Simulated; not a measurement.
Computed results, one entry a study.

### Simulated STM of Cu(100)-(3x1)-S, hollow site

The cell holds 13 atoms: 12 Cu and 1 S. Cell: a = 7.658 Å, b = 2.553 Å, c = 24.022 Å, α = 90.0°, β = 90.0°, γ = 90.0°. Vacuum lies along c.

```yaml
method: plane-wave DFT, PBE-D3(BJ), built-in PAW; Tersoff-Hamann images (and 3 further levels or steps)
program: unnamed code
settings_of_one_run: cutoff 420 eV, 8×24×1 k-mesh, Fermi-Dirac occupations, smearing width 0.05 eV, surface Cu(100)-(3x1)-S, hollow site, biases (-0.05, -0.4, -1.2, 0.05, 0.4, 1.2) V, heights (2.5, 4) Å, PAW set soft 2
cost: 6 runs, 13 min in all on 8 threads of Arm Neoverse V2, shared host (the runs of this entry)
notes: The program’s warnings: xc potential rough in thin density. Windows of 0.1 eV or less hold few states of the mesh, so their images are sensitive to sampling. The in-plane cell was held at the value typed in, not relaxed.
work_function: 4.94 eV
filled_states_sample_bias_minus_0p05_v_setpoint_the_mean_density_at_2p5_a: corrugation 0.95 Å, highest over S
filled_states_sample_bias_minus_0p05_v_setpoint_the_mean_density_at_4_a: corrugation 0.62 Å, highest over S
filled_states_sample_bias_minus_0p4_v_setpoint_the_mean_density_at_2p5_a: corrugation 1.2 Å, highest over S
filled_states_sample_bias_minus_0p4_v_setpoint_the_mean_density_at_4_a: corrugation 0.98 Å, highest over S
filled_states_sample_bias_minus_1p2_v_setpoint_the_mean_density_at_2p5_a: corrugation 1.4 Å, highest over S
filled_states_sample_bias_minus_1p2_v_setpoint_the_mean_density_at_4_a: corrugation 1.2 Å, highest over S
empty_states_sample_bias_plus_0p05_v_setpoint_the_mean_density_at_2p5_a: corrugation 1.1 Å, highest over S
empty_states_sample_bias_plus_0p05_v_setpoint_the_mean_density_at_4_a: corrugation 0.97 Å, highest over S
empty_states_sample_bias_plus_0p4_v_setpoint_the_mean_density_at_2p5_a: corrugation 0.99 Å, highest over S
empty_states_sample_bias_plus_0p4_v_setpoint_the_mean_density_at_4_a: corrugation 0.75 Å, highest over S
empty_states_sample_bias_plus_1p2_v_setpoint_the_mean_density_at_2p5_a: corrugation 1.1 Å, highest over S
empty_states_sample_bias_plus_1p2_v_setpoint_the_mean_density_at_4_a: corrugation 0.85 Å, highest over S
```

The bright spots lie over S in the filled states and over S in the empty states, with corrugations from 0.62 to 1.4 Å. Between 3 and 5 Å the density falls as exp(−2κz) with κ from 1.19 to 1.35 Å⁻¹, so the current drops by a factor of 11 to 15 per ångström.

[Logs are printed without paths, hosts, clocks, repeated set-up lines and the standing remarks that a program may print on its own settings, such as how far it seeks lower states.]

[Hosts, paths, dates, database ids (printed as entryN), source tags and the programs' standing remarks are cut or masked in the printed files.]
